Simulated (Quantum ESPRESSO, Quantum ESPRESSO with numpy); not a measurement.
# Strain and the band edges of KAgCl2 (invented, started as alpha-NaFeO2), part 2 of 2

Aim: how do the band edges of KAgCl2 (invented, started as alpha-NaFeO2) move and split under small strains? The cell was relaxed beforehand at this level; its volume lies 10.5 % under that of the starting entry.

Quantum ESPRESSO 7.5; DFT PBE, scalar-relativistic, plane waves, GBRV ultrasoft pseudopotentials.

So far. Step 2 (Ground state): At this level the gap is 2.55 eV on the k-mesh of the self-consistent run, which can miss the band edges. Step 3 (Curvature at the band edges): The refined gap is 2.553 eV, within a few meV of the value on the ground-state mesh.

## Step 9: Strained cell: along z, +1 %

Input file bands.in:

```
&CONTROL
  verbosity = 'high'
  calculation   = 'bands'
  prefix        = 'x'
  outdir        = './tmp'
  pseudo_dir    = './pseudo'
/
&SYSTEM
  nbnd = 29
  ibrav       = 0
  nat         = 4
  ntyp        = 3
  ecutwfc     = 40.0
  ecutrho     = 240.0
  occupations = 'fixed'
/
&ELECTRONS
  diago_full_acc = .true.
  diago_thr_init = 1.0d-9
  conv_thr         = 1.0d-10
  mixing_beta      = 0.7
  electron_maxstep = 100
/
ATOMIC_SPECIES
 K      39.0983  K.upf
 Ag    107.8682  Ag.upf
 Cl     35.4500  Cl.upf
CELL_PARAMETERS angstrom
     2.115477599    1.221371561    6.780171167
    -2.115477599    1.221371561    6.780171167
     0.000000000   -2.442743122    6.780171167
ATOMIC_POSITIONS crystal
 K      0.000000000   0.000000000   0.000000000
 Ag     0.500000000   0.500000000   0.500000000
 Cl     0.238412762   0.238412762   0.238412762
 Cl     0.761587238   0.761587238   0.761587238
K_POINTS crystal
 2
   0.000000000  0.000000000  0.000000000 1
   0.500000000  0.500000000  0.500000000 1
```

On the command line:

```
$ OMP_NUM_THREADS=1 mpirun -n 4 pw.x -nk 4 -in bands.in > bands.out
```

The program printed:

```text
[banner, memory and clock lines left out]
Program PWSCF v.7.5

     Atomic positions and unit cell read from directory:
     ./tmp/x.save/

     Message from routine setup:
     using ibrav=0 with symmetry is DISCOURAGED, use correct ibrav instead

     Message from routine divide_et_impera:
     suboptimal parallelization: some nodes have no k-points

     G-vector sticks info

     bravais-lattice index     =            0
     lattice parameter (alat)  =      13.6188  a.u.
     unit-cell volume          =     709.3241 (a.u.)^3
     number of atoms/cell      =            4
[...]
-84.7151 -48.2613 -48.2221 -48.2221 -24.2777  -9.5542  -9.4343  -7.7328
    -7.7328  -7.5462   0.9466   1.4054   1.4054   2.7904   2.7904   2.8367
     2.8367   2.9887   3.0954   4.2045   4.2045   6.8524   9.6868  10.9094
    12.1630  12.1630  12.8506  12.8506  13.3267

          k =-0.0000 0.0000 0.5315 (  3008 PWs)   bands (ev):

   -84.7151 -48.2613 -48.2222 -48.2222 -24.2777  -9.6695  -9.2965  -7.7332
    -7.7332  -7.5735   1.2578   1.4518   1.4518   2.3872   2.7059   2.7059
     2.7930   2.7930   3.1235   4.3072   4.3072   7.8111   9.0344  10.4718
    11.8608  11.8608  12.4671  12.4671  14.2004

     XML data file, pseudopotentials, collected wavefunctions
```

Run time: 4.7 s. Hardware: 4 MPI ranks of Intel Xeon Platinum 8559C (Emerald Rapids), shared host; peak memory 0.18 GiB; 18 s of CPU time.

From the highest filled level of the list; bands 1 to 21 are filled. Levels at the listed points:

| k1 | k2 | k3 | band 19 (eV) | band 20 (eV) | band 21 (eV) | band 22 (eV) | band 23 (eV) | band 24 (eV) |
| --- | --- | --- | --- | --- | --- | --- | --- | --- |
| 0 | 0 | 0 | -1.212 | -0.1027 | -0.1027 | 2.545 | 5.38 | 6.602 |
| 0.5 | 0.5 | 0.5 | -1.184 | 0 | 0 | 3.504 | 4.727 | 6.165 |

## Step 10: Ground state of the strained cell: along z, -1 %

The opposite sign, so that central differences cancel the even orders.

The cell differs from the one that the last finished run ended in (a 7.207 → 7.081 Å, b 7.207 → 7.081 Å, c 7.207 → 7.081 Å, α 34.1 → 34.8°, β 34.1 → 34.8°, γ 34.1 → 34.8°).

Input file relax.in:

```
&CONTROL
  calculation   = 'relax'
  prefix        = 'x'
  outdir        = './tmp'
  pseudo_dir    = './pseudo'
  tprnfor       = .true.
  tstress       = .true.
  forc_conv_thr = 1.5d-04
  etot_conv_thr = 1.0d-06
  nstep         = 40
/
&SYSTEM
  ibrav       = 0
  nat         = 4
  ntyp        = 3
  ecutwfc     = 40.0
  ecutrho     = 240.0
  occupations = 'fixed'
  nbnd        = 23
/
&ELECTRONS
  conv_thr         = 1.0d-10
  mixing_beta      = 0.7
  electron_maxstep = 100
/
&IONS
/
ATOMIC_SPECIES
 K      39.0983  K.upf
 Ag    107.8682  Ag.upf
 Cl     35.4500  Cl.upf
CELL_PARAMETERS angstrom
     2.115477599    1.221371561    6.645910351
    -2.115477599    1.221371561    6.645910351
     0.000000000   -2.442743122    6.645910351
ATOMIC_POSITIONS crystal
 K      0.000000000   0.000000000   0.000000000
 Ag     0.500000000   0.500000000   0.500000000
 Cl     0.238412762   0.238412762   0.238412762
 Cl     0.761587238   0.761587238   0.761587238
K_POINTS automatic
 6 6 6 0 0 0
```

On the command line:

```
$ OMP_NUM_THREADS=1 mpirun -n 4 pw.x -nk 4 -in relax.in > relax.out
```

The program printed:

```text
[banner, memory and clock lines left out]
Program PWSCF v.7.5

     Message from routine setup:
     using ibrav=0 with symmetry is DISCOURAGED, use correct ibrav instead

     G-vector sticks info

     bravais-lattice index     =            0
     lattice parameter (alat)  =      13.3804  a.u.
     unit-cell volume          =     695.2781 (a.u.)^3
     number of atoms/cell      =            4
     number of atomic types    =            3
     number of electrons       =        42.00
[...]
(criteria: energy <  1.0E-06 Ry, force <  1.5E-04 Ry/Bohr)

     End of BFGS Geometry Optimization

     Final energy             =    -419.5373209491 Ry
Begin final coordinates

ATOMIC_POSITIONS (crystal)
K                0.0000000000        0.0000000000        0.0000000000
Ag               0.5000000000        0.5000000000        0.5000000000
Cl               0.2384127620        0.2384127620        0.2384127620
Cl               0.7615872380        0.7615872380        0.7615872380
End final coordinates

     XML data file, charge density, pseudopotentials, collected wavefunctions
[key lines of the parts left out:]
!    total energy              =    -419.53732095 Ry
convergence has been achieved in  12 iterations
```

Run time: 23 s. Hardware: 4 MPI ranks; peak memory 0.18 GiB; 91 s of CPU time.

No atom moved by 0.005 Å in the relaxation.

## Step 11: Strained cell: along z, -1 %

bands.in, as its differences from that of step 9:

```diff
@@ -28,5 +28,5 @@
 CELL_PARAMETERS angstrom
-     2.115477599    1.221371561    6.780171167
-    -2.115477599    1.221371561    6.780171167
-     0.000000000   -2.442743122    6.780171167
+     2.115477599    1.221371561    6.645910351
+    -2.115477599    1.221371561    6.645910351
+     0.000000000   -2.442743122    6.645910351
 ATOMIC_POSITIONS crystal
```

On the command line:

```
$ OMP_NUM_THREADS=1 mpirun -n 4 pw.x -nk 4 -in bands.in > bands.out
```

The program printed:

```text
[banner, memory and clock lines left out]
Program PWSCF v.7.5

     Atomic positions and unit cell read from directory:
     ./tmp/x.save/

     Message from routine setup:
     using ibrav=0 with symmetry is DISCOURAGED, use correct ibrav instead

     Message from routine divide_et_impera:
     suboptimal parallelization: some nodes have no k-points

     G-vector sticks info

     bravais-lattice index     =            0
     lattice parameter (alat)  =      13.3804  a.u.
     unit-cell volume          =     695.2781 (a.u.)^3
     number of atoms/cell      =            4
[...]
-84.5411 -48.0902 -48.0467 -48.0467 -24.0151  -9.4087  -9.2649  -7.4724
    -7.4724  -7.2856   1.0869   1.5155   1.5155   2.9571   2.9571   3.0002
     3.0002   3.2068   3.2881   4.4130   4.4130   7.0874   9.8757  11.2739
    12.3636  12.3636  12.9919  12.9919  13.5741

          k =-0.0000 0.0000 0.5327 (  2936 PWs)   bands (ev):

   -84.5411 -48.0900 -48.0468 -48.0468 -24.0150  -9.5244  -9.1262  -7.4729
    -7.4729  -7.3134   1.4166   1.5680   1.5680   2.5729   2.8543   2.8543
     2.9604   2.9604   3.3128   4.5267   4.5267   8.0724   9.2854  10.7509
    11.9929  11.9929  12.7097  12.7097  14.5463

     XML data file, pseudopotentials, collected wavefunctions
```

Run time: 4.1 s. Hardware: 4 MPI ranks; peak memory 0.18 GiB.

From the highest filled level of the list; bands 1 to 21 are filled. Levels at the listed points:

| k1 | k2 | k3 | band 19 (eV) | band 20 (eV) | band 21 (eV) | band 22 (eV) | band 23 (eV) | band 24 (eV) |
| --- | --- | --- | --- | --- | --- | --- | --- | --- |
| 0 | 0 | 0 | -1.239 | -0.1136 | -0.1136 | 2.561 | 5.349 | 6.747 |
| 0.5 | 0.5 | 0.5 | -1.214 | 0 | 0 | 3.546 | 4.759 | 6.224 |

## Step 12: Deformation potentials

Levels of different cells share no zero. Differences between bands need none; single edges are taken against the potential at the nuclei and a deep semicore band.

This step: DFT PBE, scalar-relativistic, plane waves, GBRV ultrasoft pseudopotentials (Quantum ESPRESSO with numpy post-processing).

Numbers from this step:

| Item | Value |
| --- | --- |
| modulus for uniform scaling (Voigt) | 28.3 GPa |
| conduction volume potential | -2.754 eV, from the deepest semicore band |
| valence volume potential | -1.523 eV, from the deepest semicore band |
| bulk modulus | 28 GPa |
| volume deformation potential of the gap | -1.232 eV, dE_gap/dlnV |
| pressure coefficient of the gap | 41.6 meV/GPa |

Central differences at +-0.01; hydro per unit volume strain; mean over a degenerate set; potential at the nuclei: smooth potential under a Gaussian of 0.2 Å, mean over atoms; neither reference gives absolute potentials. Deformation, by row:

| strain | band | point | kx (Å⁻¹) | ky (Å⁻¹) | kz (Å⁻¹) | dE/d(strain), from the electrostatic potential at the nuclei (eV) | the same from the deepest semicore band (eV) | lowest branch less the mean (eV) | highest branch less the mean (eV) |
| --- | --- | --- | --- | --- | --- | --- | --- | --- | --- |
| hydro | conduction | Γ | 0 | 0 | 0 | -2.735 | -2.754 | - | - |
| hydro | valence | T | 0 | 0 | -0.468 | -1.503 | -1.523 | 0 | 0 |
| zz | conduction | Γ | 0 | 0 | 0 | -1.721 | -3.05 | - | - |
| zz | valence | T | 0 | 0 | -0.468 | -0.95 | -2.279 | 0 | 0 |

One per cent more volume, by uniform scaling, moves the gap of 2.55 eV by -12 meV.

## Step 13: Ground state of the strained cell: along x, +1 %

A run of this session that gave no result, listed at the end.

This step: DFT PBE, scalar-relativistic, plane waves, GBRV ultrasoft pseudopotentials (Quantum ESPRESSO 7.5).

The cell differs from the one that the last finished run ended in (a 7.081 → 7.150 Å, b 7.081 → 7.150 Å, c 7.081 → 7.144 Å, α 34.8 → 34.5°, β 34.8 → 34.5°).

relax.in, as its differences from that of step 10:

```diff
@@ -32,5 +32,5 @@
 CELL_PARAMETERS angstrom
-     2.115477599    1.221371561    6.645910351
-    -2.115477599    1.221371561    6.645910351
-     0.000000000   -2.442743122    6.645910351
+     2.136632375    1.221371561    6.713040759
+    -2.136632375    1.221371561    6.713040759
+     0.000000000   -2.442743122    6.713040759
 ATOMIC_POSITIONS crystal
```

On the command line:

```
$ OMP_NUM_THREADS=1 mpirun -n 4 pw.x -nk 4 -in relax.in > relax.out
```

The program printed:

```text
[banner, memory and clock lines left out]
Program PWSCF v.7.5

     Message from routine setup:
     using ibrav=0 with symmetry is DISCOURAGED, use correct ibrav instead

     G-vector sticks info

     bravais-lattice index     =            0
     lattice parameter (alat)  =      13.5115  a.u.
     unit-cell volume          =     709.3241 (a.u.)^3
     number of atoms/cell      =            4
     number of atomic types    =            3
     number of electrons       =        42.00
     number of Kohn-Sham states=           23
     kinetic-energy cutoff     =      40.0000  Ry
     charge density cutoff     =     240.0000  Ry
     scf convergence threshold =      1.0E-10
     mixing beta               =       0.7000
     number of iterations used =            8  plain     mixing
     energy convergence thresh.=      1.0E-06
     force convergence thresh. =      1.5E-04
     Exchange-correlation=  SLA  PW   PBX  PBC
                           (   1   4   3   4   0   0   0)
     nstep                     =           40

     celldm(1)=  13.511458  celldm(2)=   0.000000  celldm(3)=   0.000000
     celldm(4)=   0.000000  celldm(5)=   0.000000  celldm(6)=   0.000000

     crystal axes: (cart. coord. in units of alat)
               a(1) = (   0.298832   0.170822   0.938893 )
               a(2) = (  -0.298832   0.170822   0.938893 )
               a(3) = (   0.000000  -0.341645   0.938893 )

     reciprocal axes: (cart. coord. in units 2 pi/alat)
               b(1) = (  1.673183  0.975673  0.355028 )
               b(2) = ( -1.673183  0.975673  0.355028 )
               b(3) = ( -0.000000 -1.951346  0.355028 )

     PseudoPot. # 1 for K  read from file:
     ./pseudo/K.upf
     Pseudo is Ultrasoft + core correction, Zval =  9.0
     Using radial grid of  841 points,  6 beta functions with:
                l(1) =   0
                l(2) =   0
                l(3) =   1
[...]
Q(r) pseudized with  6 coefficients,  rinner =    1.500   1.500   1.500
                                                       1.500   1.500

     PseudoPot. # 2 for Ag read from file:
     ./pseudo/Ag.upf
     Pseudo is Ultrasoft + core correction, Zval = 19.0
     Using radial grid of  887 points,  6 beta functions with:
[...]
Q(r) pseudized with  6 coefficients,  rinner =    1.300   1.300   1.300
                                                       1.300   1.300

     PseudoPot. # 3 for Cl read from file:
     ./pseudo/Cl.upf
     Pseudo is Ultrasoft + core correction, Zval =  7.0
     Using radial grid of  909 points,  6 beta functions with:
[...]
l(5) =   2
                l(6) =   2
     Q(r) pseudized with  8 coefficients,  rinner =    1.300   1.300   1.300
                                                       1.300   1.300

[...]
k = 0.0000-0.9757-0.3550 (  3050 PWs)   bands (ev):

[...]
k =-0.0000-1.3009-0.2959 (  3027 PWs)   bands (ev):

[...]
k =-0.0000-1.6261-0.2367 (  3014 PWs)   bands (ev):

[...]
2.8722   3.0327   3.2462   4.0258   4.2023   8.0770   9.5419

          k = 0.0000 0.0000-0.5325 (  3024 PWs)   bands (ev):

   -84.7338 -48.2823 -48.2396 -48.2395 -24.2646  -9.6681  -9.2886  -7.7224
    -7.7220  -7.5665   1.2663   1.4166   1.4324   2.4045   2.6876   2.6913
     2.7727   2.7766   3.1172   4.2825   4.3242   7.8016   9.0321

     highest occupied, lowest unoccupied level (ev):     4.3242    6.8398

!    total energy              =    -419.53775890 Ry
[...]
The total energy is the sum of the following terms:
     one-electron contribution =    -269.16891969 Ry
     hartree contribution      =     146.84277598 Ry
     xc contribution           =     -57.05273811 Ry
     ewald contribution        =    -240.15887708 Ry

     convergence has been achieved in   8 iterations

[...]
Forces acting on atoms (cartesian axes, Ry/au):

[...]
atom    3 type  3   force =    -0.00000000    0.00014162    0.00039208
     atom    4 type  3   force =     0.00000000   -0.00014162   -0.00039208

     Total force =     0.000590     Total SCF correction =     0.000004

     Computing stress (Cartesian axis) and pressure

[...]
total   stress  (Ry/bohr**3)                   (kbar)     P=       -4.80
[...]
-0.00000000  -0.00003154   0.00000267           -0.00       -4.64        0.39
  -0.00000000   0.00000267  -0.00003217           -0.00        0.39       -4.73

     Energy error            =      2.4E-06 Ry
     Gradient error          =      3.9E-04 Ry/Bohr

     number of scf cycles    =   9
     number of bfgs steps    =   8

     energy             old  =    -419.5377565258 Ry
     energy             new  =    -419.5377589003 Ry

     CASE: energy            _new < energy            _old

     new trust radius        =       0.0011699720 bohr
     new conv_thr            =            2.4E-12 Ry

ATOMIC_POSITIONS (crystal)
[...]
Cl               0.2400460854        0.2400460854        0.2344289633
Cl               0.7599539146        0.7599539146        0.7655710367

     Writing config-only to output data dir ./tmp/x.save/ :
     XML data file
     NEW-OLD atomic charge density approx. for the potential

[...]
per-process dynamical memory:   122.5 Mb

     Self-consistent Calculation

[...]
Threshold (ethr) on eigenvalues was too large:
     Diagonalizing with lowered threshold

[...]
ethr =  7.54E-10,  avg # of iterations =  6.9

     negative rho (up, down):  2.943E-02 0.000E+00

     total energy              =    -419.53775924 Ry
     estimated scf accuracy    <       0.00000004 Ry

     iteration #  2     ecut=    40.00 Ry     beta= 0.70
     Davidson diagonalization with overlap
     ethr =  1.04E-10,  avg # of iterations =  4.6

     negative rho (up, down):  2.943E-02 0.000E+00

     total energy              =    -419.53775926 Ry
     estimated scf accuracy    <          3.7E-09 Ry

     iteration #  3     ecut=    40.00 Ry     beta= 0.70
     Davidson diagonalization with overlap
```

It took 4.8 min on 4 MPI ranks; peak memory 0.18 GiB.

The run was cut off at the time limit before the relaxation met all its tests.

## Step 14: Outcome

```yaml
modulus_for_uniform_scaling_voigt: 28.3 GPa
conduction_volume_potential: -2.754 eV, from the deepest semicore band
valence_volume_potential: -1.523 eV, from the deepest semicore band
bulk_modulus: 28 GPa
volume_deformation_potential_of_the_gap: -1.232 eV, dE_gap/dlnV
pressure_coefficient_of_the_gap: 41.6 meV/GPa
```

In words: The gap changes by -1.23 eV per unit of uniform volume strain, and by 42 meV per GPa of hydrostatic pressure. Uniform shrinking of the cell opens the gap. Differences between bands need no reference. Shifts of a single edge depend on the reference, and neither one used here is absolute. Spin–orbit coupling is left out, which can shift and split bands of the heavier elements. The structure was built on a prototype and is not known to exist; its stability against other structures was not tested. Below cubic symmetry pressure strains the axes unequally, so the pressure coefficient is built from the potentials along the axes and differs from −a/B.

[Launcher and loader lines and one remark on files are left out of these logs.]

[Logs are printed without paths, hosts, clocks, repeated set-up lines and the standing remarks that a program may print on its own settings, such as how far it seeks lower states.]

[Hosts, paths, dates, database ids (printed as entryN), source tags and the programs' standing remarks are cut or masked in the printed files.]
